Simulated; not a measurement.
# How fast states decay through TeSeO6, part 2 of 4

A new crystal, TeSeO6: structure, gap and complex bands. It is built by putting Se for part of the Te in the TeO3 structure of space group C2/m, with the volume rescaled by atomic radii. The parent structure comes from the Materials Project.

PBEsol DFT, plane waves, PAW files (the session's first sound run).

So far. Step 2 (Relaxing the new crystal): The largest force component on a free atom ends at 0.0047 eV/Å.

The structure was built from a prototype and need not be the compound's stable phase.

## (3) Band edges

The energy window and the wavevectors of the next steps follow from the band edges, so these are searched first, off the mesh as well.

Contents of input.yaml:

```yaml
crystal:
  lattice:
    - [2.4934057757, -4.3185770974, -0.0314551796]
    - [2.4934057757, 4.3185770974, -0.0314551796]
    - [-1.6386560289, 0.0, 5.3228754868]
  atoms:
    - { symbol: Te, position: [0.1666168805, 0.8333831195, 0.0] }
    - { symbol: Se, position: [0.8334207757, 0.1665792243, 0.0] }
    - { symbol: O, position: [0.0442403315, 0.4110676903, 0.7995818768] }
    - { symbol: O, position: [0.1814830811, 0.2018202848, 0.2006896965] }
    - { symbol: O, position: [0.935465824, 0.5483389176, 0.2008534038] }
    - { symbol: O, position: [0.4516610824, 0.064534176, 0.7991465962] }
    - { symbol: O, position: [0.5889323097, 0.9557596685, 0.2004181232] }
    - { symbol: O, position: [0.7981797152, 0.8185169189, 0.7993103035] }
kpoints:
  mp_grid: { grid: [6, 6, 6] }
  band_path: { path: [VBM, CBM], npoints: 30 }
scf:
  occupations: { method: fixed }
hamiltonian:
  xc: pbesol
output:
  eigenvalues: true
  write_potential: true
  write_density: true
  volumetric_format: npy
```

The run is started by

```bash
dft run input.yaml --threads 2 --pin off --max-ram 4096MiB --backend cpu --events-out ev --progress --plain --runs-dir out
```

Numbers of over 12 decimals in the logs are rounded to 6 here.

Output:

```text
[...]
Crystal: 8 atoms, lattice volume = 114.188 Å³
Basis set: ecut = 420 eV, 2261 PW (Γ)
Bands: 42, of which v1, the nominal top of the filled ones, is band 34 counted from 1 (33 counted from 0)
Symmetry: 2 space group operations
[...]
k-points: 68 of 216 (time reversal used)
[...]
SCF iter   1: F=—  HF=-15680.656906 eV  |F-HF|=—  |Δ(HF+E_count)|=         —  Δρ=9.16e-3  dr2=6.14e-2  ethr=1.77e-3  ⟨swp⟩=4.5  Hψ=11088  notcnv=0  defer=408
[...]
SCF iter   9: F=-15680.641284 eV  HF=-15680.641284 eV  |F-HF|=1.34e-8  |Δ(HF+E_count)|=   1.27e-7  Δρ=4.91e-6  dr2=2.86e-8  ethr=1.47e-10  ⟨swp⟩=11.1  Hψ=11303  notcnv=0
SCF 1 converged in 9 iterations: F = -15680.641284 eV  dr2 = 2.86e-8
[...]
NSCF: frozen V_eff on 68 k-points
[...]
SCF converged after 9 iterations
Free energy (F): -15680.641284 eV
[...]
Internal energy: -15680.641284 eV  (E = F + TS)
E sigma→0 (E₀):  -15680.641284 eV
Fermi energy:    3.542255 eV
[...]
--- Band table (eV; the first three rows and the last of 68) ---
  k-point 0: bands = [... 30 lower, 2.9377, 3.0286, 3.3085, 3.3450, 5.8948, 7.7628, 9.7288, 11.8551, ... 4 higher]
  k-point 1: bands = [... 30 lower, 2.9470, 2.9875, 3.3203, 3.3343, 6.0117, 7.7586, 9.7077, 11.8913, ... 4 higher]
  k-point 2: bands = [... 30 lower, 2.9586, 2.9667, 3.3150, 3.3422, 6.2231, 7.7549, 9.6641, 11.9009, ... 4 higher]
  k-point 67: bands = [... 30 lower, 2.9438, 3.2176, 3.3221, 3.4130, 7.1909, 7.6942, 10.3958, 11.3489, ... 4 higher]
```

It took 63 s on 2 threads of Arm Neoverse V2, shared host; peak memory 0.49 GiB; 2.1 min of CPU time.

This step gave:

```
free energy         : -15680.6413 eV
Fermi energy        : 3.542 eV
gap on the k-mesh   : 2.353 eV
gap on path         : 2.351 eV, by band count; negative where bands overlap
direct gap on path  : 2.550 eV
edge places on path : 0, 1.101 1/A along the path
```

Electronic bands along the path, in eV, zero at the Fermi level (highest filled level under fixed occupations); v1 is the highest filled band, c1 the lowest empty one:

| point | v4 | v3 | v2 | v1 | c1 | c2 | c3 | c4 |
| --- | --- | --- | --- | --- | --- | --- | --- | --- |
| VBM | -0.56 | -0.23 | -0.16 | 0.00 | 3.64 | 4.12 | 6.62 | 7.15 |
| halfway | -0.53 | -0.41 | -0.17 | -0.11 | 3.34 | 4.28 | 6.55 | 8.06 |
| CBM | -0.60 | -0.51 | -0.23 | -0.20 | 2.35 | 4.22 | 6.19 | 8.31 |

The searched edges give 2.35 eV, against 2.35 eV on the mesh.

## (4) Complex bands, plane (001), k-mesh 6×6×4

This step: PBEsol DFT, plane waves, PAW files; complex bands by layer matching along the plane's normal.

The same crystal is laid in a cell whose first two vectors span the (001) plane (indices of the standard conventional cell, whose axes can be ordered otherwise than in the bulk input). At fixed energy and wavevector in the plane the solver finds all kz, real and complex. A few wavevectors are listed, (0, 0), (0.3542, 0.3542) and (0.5, 0) in units of the plane's reciprocal vectors; the slowest state needn't be among them.

Edit input.yaml of step 3 so:

```diff
@@ -2,5 +2,5 @@
   lattice:
-    - [2.4934057757, -4.3185770974, -0.0314551796]
-    - [2.4934057757, 4.3185770974, -0.0314551796]
-    - [-1.6386560289, 0.0, 5.3228754868]
+    - [4.986799569, 0.0, 0.0]
+    - [-2.492990982, 4.318931106, 0.0]
+    - [-0.852905025, -1.477113386, 5.301781408]
   atoms:
@@ -15,4 +15,3 @@
 kpoints:
-  mp_grid: { grid: [6, 6, 6] }
-  band_path: { path: [VBM, CBM], npoints: 30 }
+  mp_grid: { grid: [6, 6, 4] }
 scf:
@@ -23,4 +22,6 @@
   eigenvalues: true
-  write_potential: true
-  write_density: true
-  volumetric_format: npy
+  transmission:
+    leads: [[0, 0]]
+    kpoints: [[0.0, 0.0], [0.3542, 0.3542], [0.5, 0.0]]
+    e_range: [-1.0, 3.35]
+    de: 0.07
```

Output:

```text
[...]
Crystal: 8 atoms, lattice volume = 114.188 Å³
Basis set: ecut = 420 eV, 2261 PW (Γ)
Bands: 42, of which v1, the nominal top of the filled ones, is band 34 counted from 1 (33 counted from 0)
Symmetry: 2 space group operations
[...]
k-points: 47 of 144 (time reversal used)
[...]
SCF iter   1: F=—  HF=-15680.656967 eV  |F-HF|=—  |Δ(HF+E_count)|=         —  Δρ=9.16e-3  dr2=6.14e-2  ethr=1.77e-3  ⟨swp⟩=4.5  Hψ=7661  notcnv=0  defer=282
[...]
SCF iter   9: F=-15680.641310 eV  HF=-15680.641310 eV  |F-HF|=1.38e-8  |Δ(HF+E_count)|=   1.27e-7  Δρ=4.89e-6  dr2=2.85e-8  ethr=1.47e-10  ⟨swp⟩=11.0  Hψ=7829  notcnv=0
SCF 1 converged in 9 iterations: F = -15680.641310 eV  dr2 = 2.85e-8
[...]
transmission: 7 of 21 steps passed
transmission: 14 of 21 steps passed
transmission: 21 of 21 steps passed
SCF converged after 9 iterations
Free energy (F): -15680.641310 eV
[...]
Internal energy: -15680.641310 eV  (E = F + TS)
E sigma→0 (E₀):  -15680.641310 eV
Fermi energy:    3.535079 eV
[...]
--- Band table (eV; the first three rows and the last of 47) ---
  k-point 0: bands = [... 30 lower, 2.9377, 3.0286, 3.3085, 3.3450, 5.8949, 7.7628, 9.7288, 11.8551, ... 4 higher]
  k-point 1: bands = [... 30 lower, 2.9541, 2.9736, 3.3242, 3.3315, 6.1205, 7.7560, 9.6862, 11.9272, ... 4 higher]
  k-point 2: bands = [... 30 lower, 2.9610, 2.9630, 3.3067, 3.3529, 6.3205, 7.7557, 9.6415, 11.8667, ... 4 higher]
  k-point 46: bands = [... 30 lower, 2.9438, 3.2177, 3.3221, 3.4130, 7.1909, 7.6942, 10.3958, 11.3489, ... 4 higher]
--- Transmission ---
  basis      : 199 plane waves across, 7 finite elements along
  points     : 3, as listed
  energies   : 63 from -1.000000 to 3.340000 eV about the Fermi level, 0.070000 eV apart; the leads are filled to 1.179888 eV, and channels, transmission and decay are at 1.170000 eV
  crystal 0  : O6Te1Se1, at the sites [0, 0], period 5.3018 Å: whole cells are its period
    offset         : up to 0.0000 Å between an atom of the period and one for which it stands
    channels       : 0.000000e0 a spin
    conductance    : none, the energies end too early or step too widely for 300 K: set another output.transmission.e_range or a lower de, or, where they end at an eighth of basis.ecutwfc, a higher one
    slowest decay  : 0.3806 /Å at (0.0000, 0.0000)
```

Wall time 42 s (2 threads); peak memory 0.63 GiB.

This step gave:

```
Fermi energy                                              : 3.535 eV
gap on the k-mesh                                         : 2.360 eV
level to which the leads are filled                       : 1.180 eV from the Fermi level
decay constant at the filling level, zone centre          : 0.3806 Å⁻¹
decay constant at the filling level, slowest listed point : 0.3806 Å⁻¹
```

K parallel (0, 0); values up to 1.5 1/Å, a degenerate pair printed once or twice; energies at which all values exceed this have no row. Table of Im kz of the slowest decaying states by energy, zero at the highest filled level on the SCF mesh:

| energy (eV) | decay 1 (Å⁻¹) | decay 2 (Å⁻¹) | decay 3 (Å⁻¹) | decay 4 (Å⁻¹) |
| --- | --- | --- | --- | --- |
| -1.0000 | 0.464 | 0.537 | 0.647 | 0.749 |
| -0.7200 | 0.267 | 0.407 | 0.439 | 0.456 |
| -0.5100 | 0.375 | 0.395 | 0.539 | 0.542 |
| -0.2300 | 0.0430 | 0.0802 | 0.269 | 0.544 |
| -0.0200 | 0.308 | 0.495 | 0.554 | 0.610 |
| 0.2600 | 0.349 | 0.627 | 0.656 | 0.706 |
| 0.4700 | 0.368 | 0.676 | 0.677 | 0.757 |
| 0.7500 | 0.381 | 0.694 | 0.721 | 0.805 |
| 1.0300 | 0.384 | 0.706 | 0.751 | 0.842 |
| 1.2400 | 0.378 | 0.712 | 0.768 | 0.865 |
| 1.5200 | 0.359 | 0.716 | 0.786 | 0.890 |
| 1.7300 | 0.334 | 0.717 | 0.796 | 0.906 |
| 2.0100 | 0.275 | 0.715 | 0.806 | 0.924 |
| 2.2200 | 0.189 | 0.711 | 0.811 | 0.935 |
| 2.5000 | 0.704 | 0.816 | 0.948 | 1.06 |
| 2.7800 | 0.692 | 0.818 | 0.958 | 1.12 |
| 2.9900 | 0.262 | 0.681 | 0.819 | 0.964 |
| 3.2700 | 0.380 | 0.660 | 0.817 | 0.970 |

K parallel (0.3542, 0.3542); values up to 1.5 1/Å, a degenerate pair printed once or twice; energies at which all values exceed this have no row. Table of Im kz of the slowest decaying states by energy, zero at the highest filled level on the SCF mesh:

| energy (eV) | decay 1 (Å⁻¹) | decay 2 (Å⁻¹) | decay 3 (Å⁻¹) | decay 4 (Å⁻¹) |
| --- | --- | --- | --- | --- |
| -1.00 | 0.0643 | 0.200 | 0.611 | 0.676 |
| -0.86 | 0.219 | 0.290 | 0.555 | 0.674 |
| -0.65 | 0.0989 | 0.302 | 0.504 | 0.558 |
| -0.51 | 0.152 | 0.163 | 0.399 | 0.559 |
| -0.30 | 0.0893 | 0.253 | 0.432 | 0.466 |
| -0.16 | 0.253 | 0.363 | 0.372 | 0.477 |
| -0.02 | 0.353 | 0.408 | 0.604 | 0.607 |
| 0.05 | 0.226 | 0.398 | 0.428 | 0.639 |
| 0.19 | 0.391 | 0.453 | 0.464 | 0.683 |
| 0.40 | 0.487 | 0.506 | 0.509 | 0.719 |
| 0.54 | 0.525 | 0.531 | 0.531 | 0.738 |
| 0.75 | 0.558 | 0.562 | 0.567 | 0.761 |
| 0.89 | 0.573 | 0.579 | 0.588 | 0.774 |
| 1.10 | 0.591 | 0.601 | 0.614 | 0.788 |
| 1.24 | 0.602 | 0.612 | 0.628 | 0.796 |
| 1.45 | 0.614 | 0.628 | 0.645 | 0.805 |
| 1.59 | 0.621 | 0.636 | 0.655 | 0.809 |
| 1.80 | 0.629 | 0.647 | 0.667 | 0.812 |
| 1.94 | 0.633 | 0.653 | 0.674 | 0.813 |
| 2.15 | 0.638 | 0.660 | 0.683 | 0.812 |
| 2.29 | 0.639 | 0.664 | 0.688 | 0.810 |
| 2.50 | 0.640 | 0.668 | 0.694 | 0.804 |
| 2.64 | 0.639 | 0.670 | 0.697 | 0.798 |
| 2.85 | 0.634 | 0.672 | 0.700 | 0.785 |
| 2.99 | 0.629 | 0.672 | 0.702 | 0.773 |
| 3.20 | 0.616 | 0.671 | 0.703 | 0.742 |
| 3.34 | 0.601 | 0.669 | 0.702 | 0.704 |

K parallel (0.5, 0); values up to 1.5 1/Å, a degenerate pair printed once or twice; energies at which all values exceed this have no row. Im kz of the slowest decaying states against energy, zero at the highest filled level on the SCF mesh:

| energy (eV) | decay 1 (Å⁻¹) | decay 2 (Å⁻¹) | decay 3 (Å⁻¹) | decay 4 (Å⁻¹) |
| --- | --- | --- | --- | --- |
| -1.0000 | 0.116 | 0.398 | 0.414 | 0.688 |
| -0.7200 | 0.136 | 0.159 | 0.283 | 0.644 |
| -0.5100 | 0.229 | 0.298 | 0.398 | 0.734 |
| -0.2300 | 0.270 | 0.445 | 0.822 | 0.984 |
| -0.0200 | 0.310 | 0.322 | 0.470 | 0.617 |
| 0.2600 | 0.450 | 0.494 | 0.613 | 0.873 |
| 0.4700 | 0.506 | 0.550 | 0.686 | 0.908 |
| 0.7500 | 0.557 | 0.602 | 0.760 | 0.889 |
| 1.0300 | 0.594 | 0.638 | 0.807 | 0.891 |
| 1.2400 | 0.616 | 0.660 | 0.816 | 0.927 |
| 1.5200 | 0.640 | 0.682 | 0.806 | 0.940 |
| 1.7300 | 0.655 | 0.694 | 0.793 | 0.950 |
| 2.0100 | 0.671 | 0.706 | 0.772 | 0.959 |
| 2.2200 | 0.683 | 0.712 | 0.751 | 0.964 |
| 2.5000 | 0.707 | 0.716 | 0.968 | 1.12 |
| 2.7800 | 0.692 | 0.714 | 0.969 | 1.14 |
| 2.9900 | 0.675 | 0.706 | 0.967 | 1.14 |
| 3.2700 | 0.605 | 0.674 | 0.685 | 0.961 |

At the listed wavevectors the last open channel is at -0.02 eV and the next at +2.36 eV on the grid. At +1.17 eV, the grid energy nearest the filling level (the middle of the gap on the SCF mesh), the slowest state at the listed wavevectors decays with κ = 0.381 Å⁻¹, its amplitude falling by e over 2.6 Å. Through 1 nm of this crystal that state's transmission falls by exp(−2 × 0.381 Å⁻¹ × 10 Å) = 4.9e-4.

## (5) Decay over the two-dimensional zone

The listed points could miss the slowest state, so one energy near mid-gap is solved on a mesh of 10×10.

Edit input.yaml of step 4 so:

```diff
@@ -22,6 +22,2 @@
   eigenvalues: true
-  transmission:
-    leads: [[0, 0]]
-    kpoints: [[0.0, 0.0], [0.3542, 0.3542], [0.5, 0.0]]
-    e_range: [-1.0, 3.35]
-    de: 0.07
+  transmission: { leads: [[0, 0]], kmesh: [10, 10], e_range: [1.18, 1.19], de: 0.05 }
```

Output:

```text
[...]
Crystal: 8 atoms, lattice volume = 114.188 Å³
Basis set: ecut = 420 eV, 2261 PW (Γ)
Bands: 42, of which v1, the nominal top of the filled ones, is band 34 counted from 1 (33 counted from 0)
Symmetry: 2 space group operations
[...]
k-points: 47 of 144 (time reversal used)
[...]
SCF iter   1: F=—  HF=-15680.656967 eV  |F-HF|=—  |Δ(HF+E_count)|=         —  Δρ=9.16e-3  dr2=6.14e-2  ethr=1.77e-3  ⟨swp⟩=4.5  Hψ=7661  notcnv=0  defer=282
[...]
SCF iter   9: F=-15680.641310 eV  HF=-15680.641310 eV  |F-HF|=1.38e-8  |Δ(HF+E_count)|=   1.27e-7  Δρ=4.89e-6  dr2=2.85e-8  ethr=1.47e-10  ⟨swp⟩=11.0  Hψ=7829  notcnv=0
SCF 1 converged in 9 iterations: F = -15680.641310 eV  dr2 = 2.85e-8
[...]
transmission: 56 of 364 steps passed
transmission: 84 of 364 steps passed
[...]
transmission: 364 of 364 steps passed
SCF converged after 9 iterations
Free energy (F): -15680.641310 eV
[...]
Internal energy: -15680.641310 eV  (E = F + TS)
E sigma→0 (E₀):  -15680.641310 eV
Fermi energy:    3.535079 eV
[...]
--- Band table (eV; the first three rows and the last of 47) ---
  k-point 0: bands = [... 30 lower, 2.9377, 3.0286, 3.3085, 3.3450, 5.8949, 7.7628, 9.7288, 11.8551, ... 4 higher]
  k-point 1: bands = [... 30 lower, 2.9541, 2.9736, 3.3242, 3.3315, 6.1205, 7.7560, 9.6862, 11.9272, ... 4 higher]
  k-point 2: bands = [... 30 lower, 2.9610, 2.9630, 3.3067, 3.3529, 6.3205, 7.7557, 9.6415, 11.8667, ... 4 higher]
  k-point 46: bands = [... 30 lower, 2.9438, 3.2177, 3.3221, 3.4130, 7.1909, 7.6942, 10.3958, 11.3489, ... 4 higher]
--- Transmission ---
  basis      : 199 plane waves across, 7 finite elements along
  points     : 52, standing for a mesh of 10 x 10
  energies   : 1 from 1.180000 to 1.180000 eV about the Fermi level; the leads are filled to 1.179888 eV, and channels, transmission and decay are at 1.180000 eV
  crystal 0  : O6Te1Se1, at the sites [0, 0], period 5.3018 Å: whole cells are its period
[...]
channels       : 0.000000e0 a spin
    conductance    : none, crystal 0 has no channel at the energies, or these end too early or step too widely for 300 K: set another output.transmission.e_range or a lower de, or, where they end at an eighth of basis.ecutwfc, a higher one
    slowest decay  : 0.3802 /Å at (0.0000, 0.0000)
```

Wall time 62 s (2 threads); peak memory 0.66 GiB.

This step gave:

* least decay constant on the mesh: 0.3802 Å⁻¹

Slowest decay constant (1/Å; 0 where a channel is open) over k1 and k2. At 1.1800 eV from the Fermi level.

Ten even steps from '_' (0.380) to '@' (0.621):
```
%%%%##**##%%@@@@@@%%
%%##++==++**##%%@@@@
%%**==--::--++**%%@@
@@##++::....::++##@@
@@%%**--..__..--**%%
@@@@##++::....::++##
%%@@%%**++--::--==**
%%@@@@%%##**++==++##
%%%%@@@@@@%%##**##%%
@@%%%%%%@@@@@@%%%%%%
```
Columns: k1 (b1) from -0.5 to 0.4; rows upwards: k2 (b2) from -0.5 to 0.4.

The least value on the mesh is 0.380 Å⁻¹ at +1.18 eV. At that energy the listed points give about 0.380 Å⁻¹ by interpolation, so the mesh holds no clearly slower state.

(Part 2 of 4 ends here.)

[Logs are printed without paths, hosts, clocks, repeated set-up lines and the standing remarks that a program may print on its own settings, such as how far it seeks lower states.]

[Hosts, paths, dates, database ids (printed as entryN), source tags and the programs' standing remarks are cut or masked in the printed files.]

[New means built here by substitution; the compound itself may be known and measured.]
